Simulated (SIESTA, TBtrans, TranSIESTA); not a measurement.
## Pb(111) with the stacking steps - -: electron transport

A study of how the conductance of Pb(111) with the stacking steps - - changes with the level of theory. The current runs along the third cell vector; the first and last atoms are layers of the leads.

Method: PBE, numerical atomic orbitals (DZP), PseudoDojo norm-conserving files converted to PSML; other levels are named step by step, in the first sound run; inputs show where later runs differ, in SIESTA 5.4.2, TranSIESTA 5.4.2 and TBtrans 5.4.2.

## 1. The structure

The cell holds 16 atoms: 16 Pb. Cell: a = 3.557 Å, b = 3.557 Å, c = 46.465 Å, α = 90.0°, β = 90.0°, γ = 60.0°. Regions: left electrode layer, 3 atoms (3 Pb); scattering region, 10 atoms (10 Pb); right electrode layer, 3 atoms (3 Pb). The structure's axis is c.

Coordinates:

```xyz
16
Lattice="3.5567 0.0000 0.0000 1.7784 3.0802 0.0000 0.0000 0.0000 46.4651" Properties=species:S:1:pos:R:3 pbc="T T T"
Pb    0.0000    0.0000    1.4520
Pb    1.7784    1.0267    4.3561
Pb    3.5567    2.0535    7.2602
Pb    0.0000    0.0000   10.1643
Pb    1.7784    1.0267   13.0683
Pb    3.5567    2.0535   15.9724
Pb    1.7784    1.0267   18.8765
Pb    0.0000    0.0000   21.7805
Pb    1.7784    1.0267   24.6846
Pb    3.5567    2.0535   27.5887
Pb    0.0000    0.0000   30.4928
Pb    1.7784    1.0267   33.3968
Pb    3.5567    2.0535   36.3009
Pb    0.0000    0.0000   39.2050
Pb    1.7784    1.0267   42.1090
Pb    3.5567    2.0535   45.0131
```

## 2. The electrode

First the electrode alone: a periodic run of one principal layer, saved for the self-energies. Its Fermi level is the reference for all that follows.

The input, ELEC.fdf:

```
SystemLabel ELEC
NumberOfAtoms 3
NumberOfSpecies 1
%block ChemicalSpeciesLabel
  1 82 Pb
%endblock ChemicalSpeciesLabel
LatticeConstant 1.0 Ang
%block LatticeVectors
  3.556747 0.000000 0.000000
  1.778374 3.080233 0.000000
  0.000000 0.000000 8.712216
%endblock LatticeVectors
AtomicCoordinatesFormat Ang
%block AtomicCoordinatesAndAtomicSpecies
  0.000000 0.000000 1.452036 1
  1.778374 1.026744 4.356108 1
  3.556747 2.053489 7.260180 1
%endblock AtomicCoordinatesAndAtomicSpecies
XC.Functional GGA
XC.Authors PBE
PAO.BasisSize DZP
PAO.EnergyShift 0.01 Ry
PAO.SplitNorm 0.15
Mesh.Cutoff 250 Ry
ElectronicTemperature 300 K
Spin non-polarized
MaxSCFIterations 200
SCF.MustConverge true
SCF.DM.Tolerance 0.0001
SCF.H.Tolerance 0.001 eV
SCF.Mixer.Method Pulay
SCF.Mixer.Weight 0.05
SCF.Mixer.History 10
WriteMullikenPop 1
%block kgrid.MonkhorstPack
  8 0 0 0.0
  0 8 0 0.0
  0 0 12 0.0
%endblock kgrid.MonkhorstPack
Diag.ParallelOverK true
TS.HS.Save true
```

Command:

```bash
> OMP_NUM_THREADS=1 mpirun -n 4 siesta ELEC.fdf > dzp.lead.out
```

The program printed:

```text
[set-up: chosen lines alone; mixer, timer, moment and ruler lines and repeats of a warning are left out throughout]
                           *  WELCOME TO SIESTA  *
reinit: Reading from file ELEC.fdf
reinit: System Label: ELEC
Semicore shell(s) with 10 electrons included in the valence for Pb
%block PAO.Basis                 # Define Basis set
# WARNING: This information might be incomplete!
Pb                    4                    # Species label, number of l-shells
 n=6   0   2                         # n, l, Nzeta
   5.458      3.944
   1.000      1.000
 n=6   1   2                         # n, l, Nzeta
   7.641      5.652
   1.000      1.000
 n=5   2   1                         # n, l, Nzeta
   3.677
   1.000
 n=6   2   1                         # n, l, Nzeta
   7.641
   1.000
%endblock PAO.Basis
siesta: System type = bulk
initatomlists: Number of atoms, orbitals, and projectors:      3    54    54
redata: Spin configuration                          = none
redata: Mesh Cutoff                                 =   250.0000 Ry
redata: Max. number of SCF Iter                     =      200
Total number of electrons:    42.000000
siesta: k-grid: Number of k-points = 424
Attempting to read DM from file... Failed...
InitMesh: MESH = 30 x 30 x 90 = 81000
InitMesh: Mesh cutoff (required, used) =   250.000   262.167 Ry
[...]
iscf     Eharris(eV)        E_KS(eV)     FreeEng(eV)     dDmax    Ef(eV) dHmax(eV)
   scf:    1    -5745.546641    -5742.723402    -5742.726874  0.570394 -2.937749  2.752576
   scf:    2    -5742.855246    -5742.789695    -5742.793188  0.013260 -2.954344  2.556273
   scf:    3    -5743.478143    -5743.188283    -5743.192685  0.144476 -3.173469  0.051900
   scf:    4    -5743.185290    -5743.187067    -5743.191554  0.008978 -3.191943  0.142008
   scf:    5    -5743.189409    -5743.188369    -5743.192788  0.006444 -3.184946  0.016920
   scf:    6    -5743.188417    -5743.188395    -5743.192805  0.000768 -3.184091  0.002171
   scf:    7    -5743.188398    -5743.188397    -5743.192805  0.000075 -3.184047  0.000715
SCF Convergence by DM+H criterion
max |DM_out - DM_in|         :     0.0000753718
max |H_out - H_in|      (eV) :     0.0007150364
SCF cycle converged after 7 iterations
[...]
siesta: E_KS(eV) =            -5743.1884
[...]
Max    0.000001    constrained
[...]
siesta: Final energy (eV):
siesta:  Band Struct. =    -711.691123
siesta:       Kinetic =    2800.461457
siesta:       Hartree =    1054.896108
siesta:         Edftu =       0.000000
siesta:       Eso     =       0.000000
siesta:    Ext. field =       0.000000
siesta:         Exch. =   -1524.682755
siesta:         Corr. =    -104.254644
siesta:     Bulk bias =       0.000000
siesta:   Exch.-corr. =   -1628.937399
siesta:  Ion-electron =   -4697.634928
siesta:       Ion-ion =   -3271.973634
siesta:       Ekinion =       0.000000
siesta: D3 dispersion =       0.000000
siesta:         Total =   -5743.188397
siesta:         Fermi =      -3.184047
[...]
WARNING: BASIS_ENTHALPY and BASIS_HARRIS_ENTHALPY files are deprecated. They will be removed in future releases.
[...]
Mulliken Atomic Populations:
Atom #   charge [q] valence [e]  Species
     1    -0.000000   14.000000  Pb
     2     0.000000   14.000000  Pb
     3     0.000000   14.000000  Pb
--------------------
 Total    -0.000000
[...]
Job completed
Job completed
```

Run time: 7 s. Hardware: 4 MPI ranks of Intel Xeon Platinum 8559C (Emerald Rapids), shared host; peak memory 0.69 GiB.

This step gave:

| Item | Value |
| --- | --- |
| free energy | -5743.1928 eV |
| Fermi energy | -3.184 eV |
| orbitals | 54 |
| largest coupling past the next principal layer | 0 eV |

SIESTA lists orbital radii in bohr. The longest on the lead's atoms, 7.64 bohr, is 4.04 Å, so two such orbitals overlap up to 8.09 Å; the nearest atoms of layers two apart are 11.80 Å apart. The projectors of the pseudopotentials let the Hamiltonian reach a little farther than the overlap.

A principal layer may touch only the next one. The stored Hamiltonian has no element past the next layer.

## 3. Self-consistent junction, 0 V, case PBE, DZP

This step: PBE, numerical atomic orbitals (DZP), PseudoDojo norm-conserving files converted to PSML; open system by non-equilibrium Green functions (TranSIESTA 5.4.2).

The scattering region is made self-consistent with the leads attached; the density comes from a contour in the complex plane, and the charge is free to flow in or out.

The input, DEV.fdf:

```
SystemLabel DEV
NumberOfAtoms 16
NumberOfSpecies 1
%block ChemicalSpeciesLabel
  1 82 Pb
%endblock ChemicalSpeciesLabel
LatticeConstant 1.0 Ang
%block LatticeVectors
  3.556747 0.000000 0.000000
  1.778374 3.080233 0.000000
  0.000000 0.000000 46.465150
%endblock LatticeVectors
AtomicCoordinatesFormat Ang
%block AtomicCoordinatesAndAtomicSpecies
  0.000000 0.000000 1.452036 1
  1.778374 1.026744 4.356108 1
  3.556747 2.053489 7.260180 1
  0.000000 0.000000 10.164251 1
  1.778374 1.026744 13.068323 1
  3.556747 2.053489 15.972395 1
  1.778374 1.026744 18.876467 1
  0.000000 0.000000 21.780539 1
  1.778374 1.026744 24.684611 1
  3.556747 2.053489 27.588683 1
  0.000000 0.000000 30.492754 1
  1.778374 1.026744 33.396826 1
  3.556747 2.053489 36.300898 1
  0.000000 0.000000 39.204970 1
  1.778374 1.026744 42.109042 1
  3.556747 2.053489 45.013114 1
%endblock AtomicCoordinatesAndAtomicSpecies
XC.Functional GGA
XC.Authors PBE
PAO.BasisSize DZP
PAO.EnergyShift 0.01 Ry
PAO.SplitNorm 0.15
Mesh.Cutoff 250 Ry
ElectronicTemperature 300 K
Spin non-polarized
MaxSCFIterations 200
SCF.MustConverge true
SCF.DM.Tolerance 0.002
SCF.H.Tolerance 0.03 eV
TS.SCF.DM.Tolerance 0.0001
TS.SCF.H.Tolerance 2.205e-04 Ry
SCF.Mixer.Method Pulay
SCF.Mixer.Weight 0.05
SCF.Mixer.History 10
WriteMullikenPop 1
%block kgrid.MonkhorstPack
  8 0 0 0.0
  0 8 0 0.0
  0 0 2 0.0
%endblock kgrid.MonkhorstPack
%block TS.Elecs
  Left
  Right
%endblock TS.Elecs
%block TS.Elec.Left
  HS ELEC.TSHS
  chemical-potential Left
  semi-inf-direction -A3
  electrode-position 1
  bulk true
  Eta 0.0001 eV
  Out-of-core true
  tbt.Out-of-core false
%endblock TS.Elec.Left
%block TS.Elec.Right
  HS ELEC.TSHS
  chemical-potential Right
  semi-inf-direction +A3
  electrode-position end -1
  bulk true
  Eta 0.0001 eV
  Out-of-core true
  tbt.Out-of-core false
%endblock TS.Elec.Right
%block TS.ChemPots
  Left
  Right
%endblock TS.ChemPots
%block TS.ChemPot.Left
  mu V/2
  contour.eq
    begin
      C-Left
      T-Left
    end
%endblock TS.ChemPot.Left
%block TS.Contour.C-Left
  part circle
  from -40.0 eV + V/2 to -10 kT + V/2
  points 25
  method g-legendre
%endblock TS.Contour.C-Left
%block TS.Contour.T-Left
  part tail
  from prev to inf
  points 10
  method g-fermi
%endblock TS.Contour.T-Left
%block TS.ChemPot.Right
  mu -V/2
  contour.eq
    begin
      C-Right
      T-Right
    end
%endblock TS.ChemPot.Right
%block TS.Contour.C-Right
  part circle
  from -40.0 eV - V/2 to -10 kT - V/2
  points 25
  method g-legendre
%endblock TS.Contour.C-Right
%block TS.Contour.T-Right
  part tail
  from prev to inf
  points 10
  method g-fermi
%endblock TS.Contour.T-Right
TS.Elecs.Neglect.Principal true
TS.Contours.Eq.Pole 2.5 eV
%block TS.Contours.nEq
  neq
%endblock TS.Contours.nEq
%block TS.Contour.nEq.neq
  part line
  from -|V|/2 - 5 kT to |V|/2 + 5 kT
  delta 0.02 eV
  method mid-rule
%endblock TS.Contour.nEq.neq
Diag.ParallelOverK true
SaveElectrostaticPotential true
DM.UseSaveDM true
SolutionMethod transiesta
TS.Voltage 0 eV
TS.SCF.dQ.Converge false
TS.Contours.nEq.Eta 0.005 eV
```

Command:

```bash
> OMP_NUM_THREADS=1 mpirun -n 4 siesta DEV.fdf > dzp.scf0.out
```

The program printed:

```text
[set-up: chosen lines alone; mixer, timer, moment and ruler lines and repeats of a warning are left out throughout]
                           *  WELCOME TO SIESTA  *
reinit: Reading from file DEV.fdf
reinit: System Label: DEV
Semicore shell(s) with 10 electrons included in the valence for Pb
# WARNING: This information might be incomplete!
siesta: System type = bulk
initatomlists: Number of atoms, orbitals, and projectors:     16   288   288
redata: Spin configuration                          = none
redata: Mesh Cutoff                                 =   250.0000 Ry
redata: Max. number of SCF Iter                     =      200
Total number of electrons:   224.000000
siesta: k-grid: Number of k-points = 77
Electrode: Left has very few k-points in the semi-infinite direction, at least 20 is recommended.
ts: Voltage                                         =    0.0000 Volts
ts: Electronic temperature                          =  300.000000 K
ts: Solution method                                 =    BTD
ts:           >> Electrodes <<
ts: >> Left
ts:   Semi-infinite direction for electrode         = negative wrt. E3
ts:   Chemical shift                                =    0.000000 eV
ts:   Electronic temperature                        =  300.000000 K
ts:   Bulk H, S in electrode region                 =    T
ts: >> Right
ts:   Semi-infinite direction for electrode         = positive wrt. E3
ts:   Chemical shift                                =    0.000000 eV
ts:   Electronic temperature                        =  300.000000 K
ts:   Bulk H, S in electrode region                 =    T
ts:            >> Residual contour <<
ts:    Number of poles                              =   16
ts:          >> Equilibrium contour <<
 Left principal cell is perfect!
 Right principal cell is perfect!
Attempting to read DM, EDM from TSDE file... Failed...
Attempting to read DM from file... Failed...
transiesta: Initialization run using siesta
InitMesh: MESH = 30 x 30 x 450 = 405000
InitMesh: Mesh cutoff (required, used) =   250.000   259.222 Ry
[...]
iscf     Eharris(eV)        E_KS(eV)     FreeEng(eV)     dDmax    Ef(eV) dHmax(eV)
   scf:    1   -30642.675524   -30627.756900   -30627.775866  0.569327 -2.933255  3.525449
   scf:    2   -30622.209307   -30626.249721   -30626.267722  0.026087 -2.913850 25.664689
   scf:    3   -30628.759555   -30627.788491   -30627.807188  0.006689 -2.951261 13.337871
   scf:    4   -30629.392914   -30628.649335   -30628.668483  0.028727 -3.054074  8.225750
   scf:    5   -30631.402962   -30630.278100   -30630.297139  0.121102 -3.604787  1.070556
   scf:    6   -30630.284112   -30630.283037   -30630.301943  0.007049 -3.647690  0.571401
   scf:    7   -30630.287374   -30630.286286   -30630.305215  0.004500 -3.636699  0.278124
   scf:    8   -30630.286684   -30630.286607   -30630.305533  0.000401 -3.639263  0.075282
   scf:    9   -30630.286435   -30630.286656   -30630.305606  0.000864 -3.645340  0.125967
   scf:   10   -30630.286071   -30630.286589   -30630.305549  0.001122 -3.641445  0.120776
   scf:   11   -30630.285787   -30630.286550   -30630.305530  0.001111 -3.649572  0.153504
   scf:   12   -30630.286792   -30630.286772   -30630.305754  0.000719 -3.646630  0.017303
SCF Convergence by DM+H criterion
max |DM_out - DM_in|         :     0.0007189179
max |H_out - H_in|      (eV) :     0.0173032338
SCF cycle converged after 12 iterations
[...]
*  WELCOME TO TRANSIESTA  *
[...]
transiesta: Charge distribution, target =    224.00000
Total charge                  [Q]  :    224.00000
Device                        [D]  :    139.45147
Left                          [E1] :    41.45125
Left                 / device [C1] :     0.54819
Right                         [E2] :    41.45246
Right                / device [C2] :     0.54840
Other                         [O]  :      0.54824
Excess charge                [dQ]  : -2.84217E-14
ts-q:         D        E1        C1        E2        C2         dQ
ts-q:   139.418    41.451     0.556    41.452     0.541 -0.330E-01
[...]
iscf     Eharris(eV)        E_KS(eV)     FreeEng(eV)     dDmax    Ef(eV) dHmax(eV)
ts-scf:    1   -33896.042380   -33896.220073   -33896.220073  0.005336 -3.646630  0.767434
ts-q:   139.612    41.451     0.588    41.452     0.654  0.306E+00
ts-scf:    2   -33899.648751   -33898.248257   -33898.248257  0.065635 -3.646630  6.912674
ts-q:   139.563    41.451     0.609    41.452     0.532  0.156E+00
ts-scf:    3   -33894.702925   -33896.929971   -33896.929971  0.068769 -3.646630  6.557255
ts-q:   139.446    41.451     0.476    41.452     0.516 -0.110E+00
ts-scf:    4   -33892.255785   -33894.800435   -33894.800435  0.058294 -3.646630  6.083137
ts-q:   139.446    41.451     0.547    41.452     0.553 -0.252E-02
ts-scf:    5   -33897.671234   -33896.351282   -33896.351282  0.024963 -3.646630  0.590257
ts-q:   139.446    41.451     0.556    41.452     0.548  0.199E-02
ts-scf:    6   -33896.452384   -33896.404377   -33896.404377  0.004191 -3.646630  0.163990
ts-q:   139.447    41.451     0.555    41.452     0.550  0.363E-02
ts-scf:    7   -33896.445647   -33896.424687   -33896.424687  0.000683 -3.646630  0.101243
ts-q:   139.447    41.451     0.553    41.452     0.549  0.100E-02
ts-scf:    8   -33896.368363   -33896.397157   -33896.397157  0.000944 -3.646630  0.060919
ts-q:   139.447    41.451     0.552    41.452     0.550  0.160E-02
ts-scf:    9   -33896.410810   -33896.403871   -33896.403871  0.000387 -3.646630  0.034986
ts-q:   139.447    41.451     0.552    41.452     0.550  0.384E-03
ts-scf:   10   -33896.380933   -33896.392684   -33896.392684  0.000236 -3.646630  0.015745
ts-q:   139.447    41.451     0.552    41.452     0.550  0.123E-02
ts-scf:   11   -33896.411106   -33896.401714   -33896.401714  0.000365 -3.646630  0.032996
ts-q:   139.447    41.451     0.552    41.452     0.550  0.347E-03
ts-scf:   12   -33896.384408   -33896.393270   -33896.393270  0.000223 -3.646630  0.003455
ts-q:   139.447    41.451     0.552    41.452     0.550  0.388E-03
ts-scf:   13   -33896.393945   -33896.393599   -33896.393599  0.000048 -3.646630  0.003303
ts-q:   139.447    41.451     0.552    41.452     0.550  0.525E-03
ts-scf:   14   -33896.395740   -33896.394638   -33896.394638  0.000050 -3.646630  0.003183
ts-q:   139.447    41.451     0.552    41.452     0.550  0.453E-03
ts-scf:   15   -33896.392805   -33896.393738   -33896.393738  0.000045 -3.646630  0.000925
SCF Convergence by DM+H criterion
max |DM_out - DM_in|         :     0.0000446410
max |H_out - H_in|      (eV) :     0.0009248792
     Q(TS) - Q(dev)          :     0.0004526115
SCF cycle converged after 15 iterations
[...]
siesta: E_KS(eV) =           -30630.3157
[...]
Max    0.083083    constrained
[...]
Max    0.083083    constrained
[...]
transiesta: Charge distribution, target =    224.00000
Total charge                  [Q]  :    224.00045
Device                        [D]  :    139.44696
Left                          [E1] :    41.45125
Left                 / device [C1] :     0.55180
Right                         [E2] :    41.45246
Right                / device [C2] :     0.54975
Other                         [O]  :      0.54824
Excess charge                [dQ]  :  4.52611E-04
[...]
siesta: Final energy (eV):
siesta:  Band Struct. =   -3897.063610
siesta:       Kinetic =   14935.810317
siesta:       Hartree =    5524.822187
siesta:         Edftu =       0.000000
siesta:       Eso     =       0.000000
siesta:    Ext. field =       0.000000
siesta:         Exch. =   -8131.689543
siesta:         Corr. =    -556.029048
siesta:     Bulk bias =       0.000000
siesta:   Exch.-corr. =   -8687.718591
siesta:  Ion-electron =  -24952.805076
siesta:       Ion-ion =  -17450.424528
siesta:       Ekinion =       0.000000
siesta: D3 dispersion =       0.000000
siesta:         Total =  -30630.315691
ts:         E-dN  =       0.000000
ts:     Band Stru =   -2440.530196
ts:       Kinetic =    9338.743319
ts:      Ion-elec =  -22621.816126
ts:         Total =  -33896.393738
siesta:         Fermi =      -3.646630
siesta: Atomic forces (eV/Ang):
siesta:      1   -0.000002   -0.000001    0.001838
siesta:      2    0.000001    0.000001    0.003067
siesta:      3    0.000002    0.000000    0.010127
siesta:      4   -0.000000   -0.000000    0.047007
siesta:      5   -0.000001   -0.000000   -0.082273
siesta:      6   -0.000003   -0.000003    0.047719
siesta:      7   -0.000000    0.000000    0.000120
siesta:      8    0.000004    0.000002   -0.049661
siesta:      9    0.000000    0.000001    0.083083
siesta:     10    0.000001   -0.000000   -0.047737
siesta:     11    0.000000    0.000000    0.007404
siesta:     12   -0.000000    0.000000    0.001132
siesta:     13    0.000001   -0.000000    0.003854
siesta:     14   -0.000002   -0.000001   -0.024140
siesta:     15   -0.000000    0.000000    0.002958
siesta:     16    0.000001   -0.000000   -0.004374
siesta: ----------------------------------------
siesta:    Tot    0.000001    0.000001    0.000124
[...]
WARNING: BASIS_ENTHALPY and BASIS_HARRIS_ENTHALPY files are deprecated. They will be removed in future releases.
[...]
Mulliken Atomic Populations:
Atom #   charge [q] valence [e]  Species
     1     0.000779   13.999221  Pb
     2    -0.000639   14.000639  Pb
     3    -0.001406   14.001406  Pb
     4     0.000222   13.999778  Pb
     5     0.003104   13.996896  Pb
     6    -0.004132   14.004132  Pb
     7     0.004404   13.995596  Pb
     8    -0.004166   14.004166  Pb
     9     0.002994   13.997006  Pb
    10    -0.001398   14.001398  Pb
    11     0.000262   13.999738  Pb
    12    -0.000368   14.000368  Pb
    13     0.001344   13.998656  Pb
    14    -0.001367   14.001367  Pb
    15     0.000620   13.999380  Pb
    16    -0.000704   14.000704  Pb
--------------------
 Total    -0.000453
[...]
Job completed
Job completed
```

Wall time 85 s (4 MPI ranks); peak memory 1 GiB.

Numbers from this step:

| Quantity | Value |
| --- | --- |
| orbitals | 288 |
| excess charge of the open region | 4.53e-4 e |

The open region is not held to a fixed charge; it ends 4.5e-4 electron over neutrality, which is small.

(Continued in part 2 of 3.)

[Logs are printed without paths, hosts, clocks, repeated set-up lines and the standing remarks that a program may print on its own settings, such as how far it seeks lower states.]

[Hosts, paths, dates, database ids (printed as entryN), source tags and the programs' standing remarks are cut or masked in the printed files.]

[The hand estimate by Mott's formula is printed only where it lies within 25 % of the full integral.]
